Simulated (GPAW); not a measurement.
## Ballistic transport through a Li chain with an H atom bridging one bond, from relaxation to T(E)

How well does a Li chain with an H atom bridging one bond conduct once its atoms have relaxed, and how much do cheaper levels lose?

Calculated with GPAW 26.7.0; GPAW LCAO, PAW setups; relaxation of the junction within the symmetry of its start, lead ends held, in the first sound run; inputs show where later runs differ.

## (1) The starting structure

The cell holds 13 atoms: 12 Li and 1 H. Cell: a = 9.000 Å, b = 9.000 Å, c = 35.600 Å, α = 90.0°, β = 90.0°, γ = 90.0°. Regions: left lead, 6 atoms (6 Li); channel, 1 atom (1 H); right lead, 6 atoms (6 Li). Vacuum lies along a and b. The structure is stacked along c, and the current runs across the ab planes.

Structure file:

```cif
data_structure
_symmetry_space_group_name_H-M 'P 1'
_symmetry_Int_Tables_number 1
_cell_length_a 9.0000
_cell_length_b 9.0000
_cell_length_c 35.6000
_cell_angle_alpha 90.000
_cell_angle_beta 90.000
_cell_angle_gamma 90.000
_cell_volume 2883.60
loop_
_atom_site_label
_atom_site_type_symbol
_atom_site_fract_x
_atom_site_fract_y
_atom_site_fract_z
_atom_site_occupancy
Li1 Li 0.50000 0.50000 0.04143 1
Li2 Li 0.50000 0.50000 0.12430 1
Li3 Li 0.50000 0.50000 0.20716 1
Li4 Li 0.50000 0.50000 0.29003 1
Li5 Li 0.50000 0.50000 0.37289 1
Li6 Li 0.50000 0.50000 0.45576 1
H7 H 0.56086 0.50000 0.50000 1
Li8 Li 0.50000 0.50000 0.54424 1
Li9 Li 0.50000 0.50000 0.62711 1
Li10 Li 0.50000 0.50000 0.70997 1
Li11 Li 0.50000 0.50000 0.79284 1
Li12 Li 0.50000 0.50000 0.87570 1
Li13 Li 0.50000 0.50000 0.95857 1
```

## (2) Relaxing the atoms

Transmission follows bond lengths closely, so the atoms between the held lead ends are relaxed first, within whatever symmetry the start has.

Input file run.py:

```python
import json
from ase import Atoms
from ase.constraints import FixAtoms
from ase.optimize import BFGS
from gpaw import GPAW, FermiDirac

device = Atoms(
    ['Li', 'Li', 'Li', 'Li', 'Li', 'Li', 'H', 'Li', 'Li', 'Li', 'Li', 'Li', 'Li'],
    positions=[
        [4.50000, 4.50000, 1.47500],
        [4.50000, 4.50000, 4.42500],
        [4.50000, 4.50000, 7.37500],
        [4.50000, 4.50000, 10.32500],
        [4.50000, 4.50000, 13.27500],
        [4.50000, 4.50000, 16.22500],
        [5.04772, 4.50000, 17.80000],
        [4.50000, 4.50000, 19.37500],
        [4.50000, 4.50000, 22.32500],
        [4.50000, 4.50000, 25.27500],
        [4.50000, 4.50000, 28.22500],
        [4.50000, 4.50000, 31.17500],
        [4.50000, 4.50000, 34.12500]],
    cell=[[9.0, 0.0, 0.0], [0.0, 9.0, 0.0], [0.0, 0.0, 35.6]],
    pbc=True)

device.set_constraint(FixAtoms([0, 1, 2, 3, 4, 8, 9, 10, 11, 12]))
device.calc = GPAW(mode='lcao', basis='dzp', xc='PBE', h=0.18,
                   kpts={'size': (1, 1, 2), 'gamma': True},
                   symmetry={'tolerance': 1e-3, 'extra_ids': [1, 1, 1, 1, 1, 0, 0, 0, 1, 1, 1, 1, 1]},
                   occupations=FermiDirac(0.1), maxiter=250,
                   mixer=dict(beta=0.1, nmaxold=8, weight=100.0),
                   convergence=dict(density=0.0001), txt='relax.txt')
path = []
opt = BFGS(device, maxstep=0.15)
opt.attach(lambda: path.append((device.get_potential_energy(), device.positions.tolist(), device.get_forces().tolist())))
relaxed = bool(opt.run(fmax=0.05, steps=50))
json.dump(dict(relaxed=relaxed, path=path, positions=device.positions.tolist(), moments=device.get_magnetic_moments().tolist(),
               forces=device.get_forces(apply_constraint=False).tolist()), open('result.json', 'w'))
```

On the command line:

```bash
$ OMP_NUM_THREADS=1 OPENBLAS_NUM_THREADS=1 python run.py
```

Output:

```text
Step          Energy          fmax
BFGS:    0      -13.768480        0.159185
BFGS:    1      -13.769428        0.154649
BFGS:    2      -13.789264        0.209114
BFGS:    3      -13.790883        0.162525
BFGS:    4      -13.792943        0.123945
BFGS:    5      -13.798446        0.074455
BFGS:    6      -13.803806        0.061007
BFGS:    7      -13.809698        0.024501
```

Wall time 3 min (1 thread of Arm Neoverse V1, shared host); peak memory 1.4 GiB.

The steps of the relaxation:

| step | energy less that of the first step (eV) | largest force (eV/Å) |
| --- | --- | --- |
| 1 | 0.0000 | 0.1592 |
| 2 | -0.0010 | 0.1546 |
| 3 | -0.0217 | 0.2091 |
| 4 | -0.0232 | 0.1625 |
| 5 | -0.0252 | 0.1239 |
| 6 | -0.0306 | 0.0745 |
| 7 | -0.0360 | 0.0610 |
| 8 | -0.0422 | 0.0245 |

The atoms that moved most (Å):

```csv
atom,dx,dy,dz,length
H7,-0.228,0.000,0.000,0.228
Li8,0.163,0.000,0.074,0.179
Li6,0.163,0.000,-0.074,0.179
```

The relaxed structure:

```cif
data_structure
_symmetry_space_group_name_H-M 'P 1'
_symmetry_Int_Tables_number 1
_cell_length_a 9.0000
_cell_length_b 9.0000
_cell_length_c 35.6000
_cell_angle_alpha 90.000
_cell_angle_beta 90.000
_cell_angle_gamma 90.000
_cell_volume 2883.60
loop_
_atom_site_label
_atom_site_type_symbol
_atom_site_fract_x
_atom_site_fract_y
_atom_site_fract_z
_atom_site_occupancy
Li1 Li 0.50000 0.50000 0.04143 1
Li2 Li 0.50000 0.50000 0.12430 1
Li3 Li 0.50000 0.50000 0.20716 1
Li4 Li 0.50000 0.50000 0.29003 1
Li5 Li 0.50000 0.50000 0.37289 1
Li6 Li 0.51809 0.50000 0.45369 1
H7 H 0.53551 0.50000 0.50000 1
Li8 Li 0.51809 0.50000 0.54631 1
Li9 Li 0.50000 0.50000 0.62711 1
Li10 Li 0.50000 0.50000 0.70997 1
Li11 Li 0.50000 0.50000 0.79284 1
Li12 Li 0.50000 0.50000 0.87570 1
Li13 Li 0.50000 0.50000 0.95857 1
```

The relaxation lowered the energy of the cell by 0.0422 eV (energies extrapolated to zero smearing; the optimiser's log prints free energies). The largest force left on a free atom is 0.025 eV/Å.

## (3) Double-zeta polarised basis

The script solves lead and junction separately, takes H and S in the orbital basis, and joins semi-infinite leads through their self-energies; the dzp basis is the working standard.

This step: GPAW LCAO, PAW setups; Landauer transmission from Green's functions with principal layers (ASE), zero bias (GPAW 26.7.0).

Input file run.py:

```python
import json
import numpy as np
from ase import Atoms
from ase.transport.calculators import TransportCalculator
from gpaw import GPAW, FermiDirac
from gpaw.lcao.tools import get_lcao_hamiltonian
from scipy.linalg import eigh

# The junction with lead layers at both ends, along the third cell vector
device = Atoms(
    ['Li', 'Li', 'Li', 'Li', 'Li', 'Li', 'H', 'Li', 'Li', 'Li', 'Li', 'Li', 'Li'],
    positions=[
        [4.50000, 4.50000, 1.47500],
        [4.50000, 4.50000, 4.42500],
        [4.50000, 4.50000, 7.37500],
        [4.50000, 4.50000, 10.32500],
        [4.50000, 4.50000, 13.27500],
        [4.66284, 4.50000, 16.15140],
        [4.81957, 4.50000, 17.80000],
        [4.66284, 4.50000, 19.44860],
        [4.50000, 4.50000, 22.32500],
        [4.50000, 4.50000, 25.27500],
        [4.50000, 4.50000, 28.22500],
        [4.50000, 4.50000, 31.17500],
        [4.50000, 4.50000, 34.12500]],
    cell=[[9.0, 0.0, 0.0], [0.0, 9.0, 0.0], [0.0, 0.0, 35.6]],
    pbc=True)

# One principal layer of the lead: the first 3 atoms of the device
lead = Atoms(
    ['Li', 'Li', 'Li'],
    positions=[
        [4.50000, 4.50000, 1.47500],
        [4.50000, 4.50000, 4.42500],
        [4.50000, 4.50000, 7.37500]],
    cell=[[9.0, 0.0, 0.0], [0.0, 9.0, 0.0], [0.0, 0.0, 8.85]],
    pbc=True)

settings = dict(mode='lcao', basis='dzp', xc='PBE', h=0.2,
                occupations=FermiDirac(0.1), maxiter=250,
                mixer=dict(beta=0.1, nmaxold=8, weight=100.0),
                convergence=dict(density=0.0001))
energies = np.arange(-2, 2 + 1e-9, 0.025)
eta = 0.0001
n1, n2 = 1, 1
# k and -k transmit alike, so half of the mesh across the current serves
mesh = [(i, j) for i in range(n1) for j in range(n2) if (i, j) <= (-i % n1, -j % n2)]
weights = np.array([1 if (i, j) == (-i % n1, -j % n2) else 2 for i, j in mesh]) / (n1 * n2)

# [... helper functions left out ...]
fermi_lead = ground_state(lead, (1, 1, 13), 'lead.txt')
fermi_device = ground_state(device, (1, 1, 2), 'device.txt')
# [... loop over the mesh left out, but for ...]
        # Shift the lead onto the potential of the device's first layer
        shift = ((H[:, 0, 0] - H0[:, 0, 0]) / S0[0, 0]).real.mean()
# [...]
kT = 8.617333e-5 * 300
bias = [0.1, 0.2, 0.5, 1.0, 1.5, 2.0]
# [... integrals and printing left out ...]
```

Output:

```text
basis functions: device 65, principal layer 15
Fermi level: lead -2.7382 eV, device -2.6810 eV; lead shifted by 0.0013 eV
largest coupling past the next layer 1.28e-08 eV, largest misfit of the first layer 0.026 eV
  E-E_F (eV)   T (one spin)  channels
    -2.000    3.0961e-16    0.0000
    -1.975    3.0648e-16    0.0000
    -1.950    3.0333e-16    0.0000
    -1.925    3.0016e-16    0.0000
    -1.900    2.9697e-16    0.0000
    -1.875    2.9376e-16    0.0000
    -1.850    2.9053e-16    0.0000
    -1.825    2.8727e-16    0.0000
    -1.800    2.8399e-16    0.0000
    -1.775    2.8068e-16    0.0000
    -1.750    2.7734e-16    0.0000
    -1.725    2.7397e-16    0.0000
    -1.700    2.7058e-16    0.0000
    -1.675    2.6715e-16    0.0000
    -1.650    2.6369e-16    0.0000
    -1.625    2.6020e-16    0.0000
[...]
1.825    6.7874e-02    1.0000
     1.850    6.5678e-02    1.0000
     1.875    6.3306e-02    1.0000
     1.900    6.0760e-02    1.0000
     1.925    5.8045e-02    1.0000
     1.950    5.5166e-02    1.0000
     1.975    5.2130e-02    1.0000
     2.000    4.8943e-02    1.0000
conductance at 300 K: 0.017798 G0 a cell; thermopower -5.274 uV/K
current from the zero-bias T(E) at 0.1 V: 0.13784 uA
current from the zero-bias T(E) at 0.2 V: 0.27534 uA
current from the zero-bias T(E) at 0.5 V: 0.68372 uA
current from the zero-bias T(E) at 1.0 V: 1.3646 uA
current from the zero-bias T(E) at 1.5 V: 2.1118 uA
current from the zero-bias T(E) at 2.0 V: 3.0591 uA
```

Run time: 31 s. Hardware: 1 thread; peak memory 1 GiB.

This step gave:

```
conductance                                             : 0.01780 G₀
thermopower                                             : -5.274 μV/K
largest coupling past the next principal layer          : 1.28e-8 eV
largest misfit of the first principal layer             : 0.02628 eV
shift that aligns the lead                              : 0.001295 eV
basis functions of the junction                         : 65
basis functions of a principal layer                    : 15
transmission at the Fermi level (one spin)              : 0.01782
open channels of the lead at the Fermi level (one spin) : 1
```

One spin. The transmission, zone mean by energy, zero at the Fermi level:

energy (eV), transmission, zone mean and a bar:
```
   -2.000     0.0000 
   -1.900     0.0000 
   -1.800     0.0000 
   -1.700     0.0000 
   -1.600     0.0000 
   -1.500     0.0000 
   -1.400     0.0000 
   -1.300     0.0000 
   -1.200     0.0000 
   -1.100     0.0000 
   -1.000     0.0000 
   -0.900     0.0000 
   -0.800     0.0000 
   -0.700     0.0027 #
   -0.600     0.0058 ##
   -0.500     0.0083 ###
   -0.400     0.0106 ####
   -0.300     0.0127 #####
   -0.200     0.0147 #####
   -0.100     0.0164 ######
    0.000     0.0178 #######
    0.100     0.0190 #######
    0.200     0.0203 ########
    0.300     0.0220 ########
    0.400     0.0245 #########
    0.500     0.0278 ##########
    0.600     0.0323 ############
    0.700     0.0374 ##############
    0.800     0.0436 ################
    0.900     0.0504 ###################
    1.000     0.0574 #####################
    1.100     0.0641 ########################
    1.200     0.0702 ##########################
    1.300     0.0752 ############################
    1.400     0.0787 #############################
    1.500     0.0803 ##############################
    1.525     0.0804 ##############################
    1.600     0.0796 ##############################
    1.700     0.0761 ############################
    1.800     0.0699 ##########################
    1.900     0.0608 #######################
    2.000     0.0489 ##################
```

Crossings of the lead's bands, unfolded to its shortest repeat. The open channels, zone mean by energy, zero at the Fermi level:

```csv
energy (eV),"open channels, zone mean"
-0.800,0
-0.700,1
-0.600,1
-0.500,1
-0.400,1
-0.300,1
-0.200,1
-0.100,1
0.000,1
0.100,1
0.200,1
0.300,1
0.400,1
0.500,1
0.600,1
0.700,1
0.800,1
0.900,1
1.000,1
1.100,1
1.200,1
1.300,1
1.400,1
1.500,1
1.600,1
1.700,1
1.800,1
1.900,1
2.000,1
```

Not self-consistent under bias; the bias window is split evenly. Table of current through one cell, from the zero-bias transmission by bias:

```
bias (V)  current through one cell, from the zero-bias transmission (μA)
   0.100                                                           0.138
   0.200                                                           0.275
   0.500                                                           0.684
   1.000                                                            1.36
   1.500                                                            2.11
   2.000                                                            3.06
```

The transmission of the three most open eigenchannels by energy, zero at the Fermi level:

```
energy (eV)  channel 1  channel 2 = channel 3
     -0.800    5.4e-12                      0
     -0.600    0.00576                      0
     -0.400     0.0106                      0
     -0.200     0.0147                      0
      0.000     0.0178                      0
      0.200     0.0203                      0
      0.400     0.0245                      0
      0.600     0.0323                      0
      0.800     0.0436                      0
      1.000     0.0574                      0
      1.200     0.0702                      0
      1.400     0.0787                      0
      1.600     0.0796                      0
      1.800     0.0699                      0
      2.000     0.0489                      0
```

Couplings past the next layer reach 1.3e-8 eV, small enough to drop; the matrix elements of the cell's first layer differ from the bulk lead's by up to 0.026 eV. That layer keeps its own values in the calculation, and only beyond it is the lead taken as perfect. The Fermi levels of lead and junction count from different zeros of potential, one for each periodic cell; with both set to zero, the small remaining shift is what aligns them. By hand: G = 0.01780 × 77.48 μS = 1.38 μS, a resistance of 725 kΩ; at 0.1 V a linear junction would pass 0.138 μA, and the integral over the bias window gives 0.138 μA. Mott's formula, S = -(π²/3)(k_B²T/e) d ln T/dE, has the prefactor 7.33 μV/K·eV at 300 K; T = 0.01750 at -0.025 eV and 0.01812 at 0.025 eV give a slope of 0.697 per eV and S = -5.11 μV/K, beside -5.27 μV/K from the thermal integral, which interpolates the same grid.

## (4) GPAW, szp: basis = "szp(dzp)"

The second zeta is dropped, the polarisation orbitals stay.

Changes to run.py since step 3:

```diff
@@ -38,3 +38,3 @@
 
-settings = dict(mode='lcao', basis='dzp', xc='PBE', h=0.2,
+settings = dict(mode='lcao', basis='szp(dzp)', xc='PBE', h=0.2,
                 occupations=FermiDirac(0.1), maxiter=250,
```

Output:

```text
basis functions: device 52, principal layer 12
Fermi level: lead -2.8434 eV, device -2.7647 eV; lead shifted by 0.0011 eV
largest coupling past the next layer 1.26e-08 eV, largest misfit of the first layer 0.028 eV
  E-E_F (eV)   T (one spin)  channels
    -2.000    2.9483e-21    0.0000
    -1.975    2.8362e-21    0.0000
    -1.950    2.7259e-21    0.0000
    -1.925    2.6172e-21    0.0000
    -1.900    2.5101e-21    0.0000
    -1.875    2.4048e-21    0.0000
    -1.850    2.3011e-21    0.0000
    -1.825    2.1991e-21    0.0000
    -1.800    2.0987e-21    0.0000
    -1.775    1.9999e-21    0.0000
    -1.750    1.9027e-21    0.0000
    -1.725    1.8071e-21    0.0000
    -1.700    1.7130e-21    0.0000
    -1.675    1.6203e-21    0.0000
    -1.650    1.5290e-21    0.0000
    -1.625    1.4391e-21    0.0000
[...]
1.825    6.5736e-02    1.0000
     1.850    6.3271e-02    1.0000
     1.875    6.0667e-02    1.0000
     1.900    5.7925e-02    1.0000
     1.925    5.5045e-02    1.0000
     1.950    5.2028e-02    1.0000
     1.975    4.8878e-02    1.0000
     2.000    4.5597e-02    1.0000
conductance at 300 K: 0.026942 G0 a cell; thermopower -7.274 uV/K
current from the zero-bias T(E) at 0.1 V: 0.20867 uA
current from the zero-bias T(E) at 0.2 V: 0.41689 uA
current from the zero-bias T(E) at 0.5 V: 1.0361 uA
current from the zero-bias T(E) at 1.0 V: 2.0718 uA
current from the zero-bias T(E) at 1.5 V: 3.1877 uA
current from the zero-bias T(E) at 2.0 V: 4.5106 uA
```

Elapsed: 25 s, on 1 thread; peak memory 1 GiB.

This step gave:

```
conductance                                    : 0.02694 G₀
thermopower                                    : -7.274 μV/K
largest coupling past the next principal layer : 1.26e-8 eV
largest misfit of the first principal layer    : 0.02758 eV
shift that aligns the lead                     : 0.001109 eV
basis functions of the junction                : 52
basis functions of a principal layer           : 12
transmission at the Fermi level (one spin)     : 0.02697
```

One spin. Table of transmission, zone mean by energy, zero at the Fermi level:

```
energy (eV)  transmission, zone mean
     -2.000                        0
     -1.800                        0
     -1.600                        0
     -1.400                        0
     -1.200                        0
     -1.000                        0
     -0.800                        0
     -0.600                  0.00725
     -0.400                   0.0142
     -0.200                   0.0210
      0.000                   0.0270
      0.200                   0.0321
      0.400                   0.0391
      0.600                   0.0500
      0.800                   0.0632
      1.000                   0.0762
      1.200                   0.0849
      1.350                   0.0872
      1.400                   0.0871
      1.600                   0.0817
      1.800                   0.0681
      2.000                   0.0456
```

Crossings of the lead's bands, unfolded to its shortest repeat. Table of open channels, zone mean by energy, zero at the Fermi level:

energy (eV), open channels, zone mean and a bar:
```
   -0.800       0.00 
   -0.700       1.00 ##############################
   -0.600       1.00 ##############################
   -0.500       1.00 ##############################
   -0.400       1.00 ##############################
   -0.300       1.00 ##############################
   -0.200       1.00 ##############################
   -0.100       1.00 ##############################
    0.000       1.00 ##############################
    0.100       1.00 ##############################
    0.200       1.00 ##############################
    0.300       1.00 ##############################
    0.400       1.00 ##############################
    0.500       1.00 ##############################
    0.600       1.00 ##############################
    0.700       1.00 ##############################
    0.800       1.00 ##############################
    0.900       1.00 ##############################
    1.000       1.00 ##############################
    1.100       1.00 ##############################
    1.200       1.00 ##############################
    1.300       1.00 ##############################
    1.400       1.00 ##############################
    1.500       1.00 ##############################
    1.600       1.00 ##############################
    1.700       1.00 ##############################
    1.800       1.00 ##############################
    1.900       1.00 ##############################
    2.000       1.00 ##############################
```

Not self-consistent under bias; the bias window is split evenly. The current through one cell, from the zero-bias transmission by bias:

| bias (V) | current through one cell, from the zero-bias transmission (μA) |
| --- | --- |
| 0.100 | 0.209 |
| 0.200 | 0.417 |
| 0.500 | 1.04 |
| 1.000 | 2.07 |
| 1.500 | 3.19 |
| 2.000 | 4.51 |

Table of transmission of the three most open eigenchannels by energy, zero at the Fermi level:

```
energy (eV)  channel 1  channel 2 = channel 3
     -0.800          0                      0
     -0.600    0.00725                      0
     -0.400     0.0142                      0
     -0.200     0.0210                      0
      0.000     0.0270                      0
      0.200     0.0321                      0
      0.400     0.0391                      0
      0.600     0.0500                      0
      0.800     0.0632                      0
      1.000     0.0762                      0
      1.200     0.0849                      0
      1.400     0.0871                      0
      1.600     0.0817                      0
      1.800     0.0681                      0
      2.000     0.0456                      0
```

The conductance, 0.0269 G₀, lies 51 % above that of the dzp run.

(Part 1 of 2 ends here.)

[Logs are printed without paths, hosts, clocks, repeated set-up lines and the standing remarks that a program may print on its own settings, such as how far it seeks lower states.]

[Hosts, paths, dates, database ids (printed as entryN), source tags and the programs' standing remarks are cut or masked in the printed files.]
